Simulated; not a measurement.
# PtSeS (1T monolayer): band gap by G0W0 on LDA, part 2 of 2

Wanted: the gap of PtSeS (1T monolayer) with a many-body correction, and the time that it takes.

LDA, then G0W0 on it, plane waves, PAW. Known limits of the many-body steps: finite bands, screening cutoff and k mesh; no spin-orbit coupling in G0W0; no spin polarisation; screening cutoff under 40 eV in some runs.

So far. Step 2 (The LDA band structure): Over mesh and path the gap is 1.503 eV, from k = (0.133, 0.133, 0.000) to k = (0.250, 0.000, 0.000). The least direct gap found is 1.631 eV, at k = (0.200, 0.000, 0.000). On the 6×6×1 mesh alone the same run gives 1.684 eV, so that mesh misses an edge of LDA: 1.684 − 1.503 = +0.181 eV. The program's warnings for this run: xc potential rough in thin density.

**4. Spin-orbit coupling**

This run has two-component orbitals with spin-orbit coupling.

This step: DFT, LDA with spin-orbit coupling, plane waves, PAW; PAW set soft_1.

input.yaml

```yaml
crystal:
  lattice:
    - [3.5927882683, 0.0, 0.0]
    - [-1.7963941341, 3.1114459108, 0.0]
    - [0.0, 0.0, 28.2]
  atoms:
    - { symbol: Pt, position: [0.0, 0.0, 0.5023654273] }
    - { symbol: S, position: [0.3333333333, 0.6666666667, 0.5443988322] }
    - { symbol: Se, position: [0.6666666667, 0.3333333333, 0.4556011678] }
  periodic: [true, true, false]
kpoints:
  mp_grid: { grid: [6, 6, 1] }
  band_path:
    path:
      - [0.0, 0.0, 0.0]
      - [0.5, 0.0, 0.0]
      - [0.3333333333, 0.3333333333, 0.0]
      - [0.1333333333, 0.1333333333, 0.0]
      - [0.25, 0.0, 0.0]
      - [0.2, 0.0, 0.0]
    npoints: 1
hamiltonian:
  xc: lda
  pseudopotentials: { kind: paw_fr, paw: { folder: soft_1 }, xc_functional: pbe }
scf:
  occupations: { method: fixed }
  n_extra_bands: 10
magnetization:
  noncollinear: true
  spin_orbit: true
output:
  eigenvalues: true
```

Started as:

```bash
> dft run input.yaml --threads 4 --pin off --max-ram 17510MiB --backend cpu --events-out ev --progress --plain --runs-dir out
```

Numbers of over 12 decimals in the logs are rounded to 6 here.

Log:

```text
[...]
non-collinear run that drives no moment, with spin-orbit: no starting moment large enough to seed its density (crystal.atoms[].spin), no starting occupations that ask for one, no magnetisation constraint and no magnetic field, so the semilocal B_xc is pinned to zero
Crystal: 3 atoms, lattice volume = 315.241 Å³
Basis set: ecut = 420 eV, 6059 PW (Γ)
Bands: 50, of which v1, the nominal top of the filled ones, is band 40 counted from 1 (39 counted from 0)
Symmetry: 6 space group operations + 6 with time reversal
[...]
k-points: 7 of 36 (time reversal used)
Projection manifold: j_resolved (fully-relativistic pseudo-atomic orbitals)
[...]
SCF iter   1: F=—  HF=-18534.834584 eV  |F-HF|=—  |Δ(HF+E_count)|=         —  Δρ=4.02e-2  dr2=6.09e0  dr2_m=0.00e0 (ungated)  ethr=3.10e-3  |M|=0.00e0 ∫|m|=0.00e0 μB  |m|>n=0.0e0 m-floor=0.0e0 τ_xc=0.0e0  β_m=0.30  ⟨swp⟩=7.0  Hψ=1716  notcnv=0  defer=42
[...]
SCF iter  13: F=-18533.554992 eV  HF=-18533.554992 eV  |F-HF|=2.14e-9  |Δ(HF+E_count)|=   1.15e-8  Δρ=9.45e-7  dr2=2.96e-9  dr2_m=0.00e0 (ungated)  ethr=2.50e-10  |M|=0.00e0 ∫|m|=0.00e0 μB  |m|>n=0.0e0 m-floor=0.0e0 τ_xc=0.0e0  ⟨swp⟩=2.3  Hψ=604  notcnv=0
SCF 1 converged in 13 iterations: F = -18533.554992 eV  dr2 = 2.96e-9
[...]
SCF converged after 13 iterations
Magnetization: |M| = 0.0000 μB,  M = (+0.0000, +0.0000, +0.0000) μB
Absolute magnetization: 0.0000 μB (∫|m|)
  site 0: m = (+0.0000, +0.0000, +0.0000) μB, |m| = 0.0000 μB  (R = 0.99 Å)
  site 1: m = (+0.0000, +0.0000, +0.0000) μB, |m| = 0.0000 μB  (R = 0.99 Å)
  site 2: m = (+0.0000, +0.0000, +0.0000) μB, |m| = 0.0000 μB  (R = 1.01 Å)
Free energy (F): -18533.554992 eV
[...]
Internal energy: -18533.554992 eV  (E = F + TS)
E sigma→0 (E₀):  -18533.554992 eV
Fermi energy:    -6.040035 eV
[...]
--- Band table (eV; the first three rows and the last of 7) ---
  k-point 0: bands = [... 36 lower, -6.4964, -6.4964, -6.1777, -6.1777, -3.0250, -3.0250, -2.8751, -2.8751, ... 6 higher]
  k-point 1: bands = [... 36 lower, -6.4871, -6.3167, -6.1262, -6.0743, -4.3585, -4.3292, -3.3248, -3.3157, ... 6 higher]
  k-point 2: bands = [... 36 lower, -7.1736, -7.0737, -6.6802, -6.5569, -4.2246, -4.1900, -3.3748, -3.3685, ... 6 higher]
  k-point 6: bands = [... 36 lower, -7.2857, -7.1522, -7.0177, -6.8400, -4.4767, -4.4761, -4.0086, -3.9061, ... 6 higher]
  ° read free of the cell's end (the report's vacuum.weakly_bound_levels)
  °? not known for the slab's own: over its row's bound_up_to_ev there, or no deeper under its free states than its continued_xc_part_ev in size
```

The job ended after 16 s (4 threads of Arm Neoverse V2, shared host; peak memory 1.4 GiB; 60 s of CPU time).

Numbers from this step:

| Quantity | Value |
| --- | --- |
| gap | 1.352 eV |
| valence top at | k = (0.133, 0.133, 0.000) |
| conduction bottom at | k = (0.250, 0.000, 0.000) |
| least direct gap | 1.499 eV |
| cell height | 28.20 Å |
| thickness between outer atoms | 2.504 Å |
| ionisation potential (top face) | 6.370 eV |
| electron affinity (top face) | 5.017 eV |

Over mesh and listed points the gap is 1.352 eV, from k = (0.133, 0.133, 0.000) to k = (0.250, 0.000, 0.000). The least direct gap found is 1.499 eV, at k = (0.200, 0.000, 0.000). On the 6×6×1 mesh alone the same run gives 1.563 eV, so that mesh misses an edge of LDA+SOC: 1.563 − 1.352 = +0.211 eV. LDA+SOC against LDA: 1.352 − 1.503 = −0.151 eV, with the same mesh, set of files (read in its fully relativistic form for the spin-orbit run) and cutoff, and both edges at the same k points. The spin-orbit run sees mesh and listed points alone, so its gap is an upper bound: the coupling can move an edge off these points, the more so as this crystal has no centre of inversion, and the change over the zone, its sign included where it is small, is not known.

**5. Side by side**

Each gap is the least one over the points named; times are wall times on shared hosts, not benchmarks. A G0W0 time includes the run's own self-consistent start. Runs with listed points see these and the mesh alone, so an edge that moves elsewhere is missed. Rows marked * are further runs, not shown as steps, whose inputs differ from the G0W0 step on the same start in the columns given; solver thresholds can differ too.

| level | mesh | files, cutoff | bands summed, screening | points | gap (eV) | valence top | conduction bottom | least direct gap (eV) | time |
| --- | --- | --- | --- | --- | --- | --- | --- | --- | --- |
| LDA | 6×6×1 | soft_1 PAW, 420 eV | - | mesh and path | 1.503 | (0.133, 0.133, 0.000) | (0.250, 0.000, 0.000) | 1.631 | 4.8 s |
| LDA+SOC | 6×6×1 | soft_1 PAW, 420 eV | - | mesh and listed points | 1.352 | (0.133, 0.133, 0.000) | (0.250, 0.000, 0.000) | 1.499 | 16 s |
| G0W0@LDA* | 6×6×1 | soft_1 PAW, 420 eV | 174, 36 eV | 6 of 7 irreducible mesh points | 2.600 | (0.167, 0.167, 0.000) | (0.333, 0.333, 0.000) | 2.759 | 38 s |
| G0W0@LDA | 6×6×1 | soft_1 PAW, 420 eV | 395, 65 eV | 6 of 7 irreducible mesh points | 2.644 | (0.167, 0.167, 0.000) | (0.333, 0.333, 0.000) | 2.792 | 2.9 min |

**6. What came out**

```json
{
 "LDA gap over mesh and path": "1.503 eV, from k = (0.133, 0.133, 0.000) to k = (0.250, 0.000, 0.000)",
 "G0W0@LDA gap over 6 of 7 irreducible mesh points": "2.644 eV, from k = (0.167, 0.167, 0.000) to k = (0.333, 0.333, 0.000)",
 "LDA+SOC gap over mesh and listed points": "1.352 eV",
 "GW settings": "6×6×1 mesh, 375 empty bands, screening to 65 eV, PAW set soft_1 files",
 "known limits": "finite bands, screening cutoff and k mesh; no spin-orbit coupling in G0W0; no spin polarisation; screening cutoff under 40 eV in some runs"
}
```

In words: Over 6 of 7 irreducible mesh points the G0W0 gap is 2.644 eV, from k = (0.167, 0.167, 0.000) to k = (0.333, 0.333, 0.000). The LDA gap of this run on the mesh is 1.684 eV. The two states that bound the G0W0 gap lie that far apart at the start, so the correction of the gap is 2.644 − 1.684 = +0.960 eV. The valence state moves by −6.310 − (−6.178) = −0.132 eV and the conduction state by −3.666 − (−4.494) = +0.828 eV, on the run's own scale; with 174 bands the edge states move by +0.139 and +1.055 eV, so the split between the edges depends on the bands and cutoff. Over mesh and path, LDA puts the valence top at k = (0.133, 0.133, 0.000) and conduction bottom at k = (0.250, 0.000, 0.000), where no G0W0 correction was computed. The G0W0 gap over the whole zone is therefore not known from this run; at its settings it can only be equal to or under the 2.644 eV found, and no correction is carried over from another point. For the start itself the gap is 1.503 eV over mesh and path and 1.684 eV on the mesh of the G0W0 run. From 174 bands and 36 eV to 395 bands and 65 eV the gap moves by 2.644 − 2.600 = +0.044 eV; bands and screening cutoff rise together, so their parts are not told apart. Two runs can't test a law of convergence, so the limit is not known. LDA+SOC against LDA: 1.352 − 1.503 = −0.151 eV, with the same mesh, set of files (read in its fully relativistic form for the spin-orbit run) and cutoff, and both edges at the same k points. The spin-orbit run sees mesh and listed points alone, so its gap is an upper bound: the coupling can move an edge off these points, the more so as this crystal has no centre of inversion, and the change over the zone, its sign included where it is small, is not known. What spin-orbit coupling does to the G0W0 levels was not computed, so no sum with the G0W0 gap is formed. The G0W0 runs are scalar-relativistic. The runs have no spin polarisation, and the cell holds Pt; whether a magnetic state lies lower is not shown here. Where d states form a band edge, one-shot GW is known to depend on its start; the orbital character of the edges was not analysed here. No pair of G0W0 runs that differ in the mesh alone is shown (6×6×1 is a supercell whose nearest images lie 22 Å apart), so the error from the mesh is not known here. G0W0 is shown with one set of atomic data (soft_1 PAW), so the error from the files is not known here. A screening cutoff under 40 eV is crude: G0W0@LDA with 174 bands at 36 eV.

[Paths, hosts, dates, memory and timing lines, banners, echoed tables and standing remarks are left out of the program output.]

[Logs are printed without paths, hosts, clocks, repeated set-up lines and the standing remarks that a program may print on its own settings, such as how far it seeks lower states.]

[Runs of the session that timed out or met a known fault of the program may be left out.]

[Cells called generated may have been cut or substituted from an entry of the Crystallography Open Database or the Materials Project.]

[Hosts, paths, dates, database ids (printed as entryN), source tags and the programs' standing remarks are cut or masked in the printed files.]
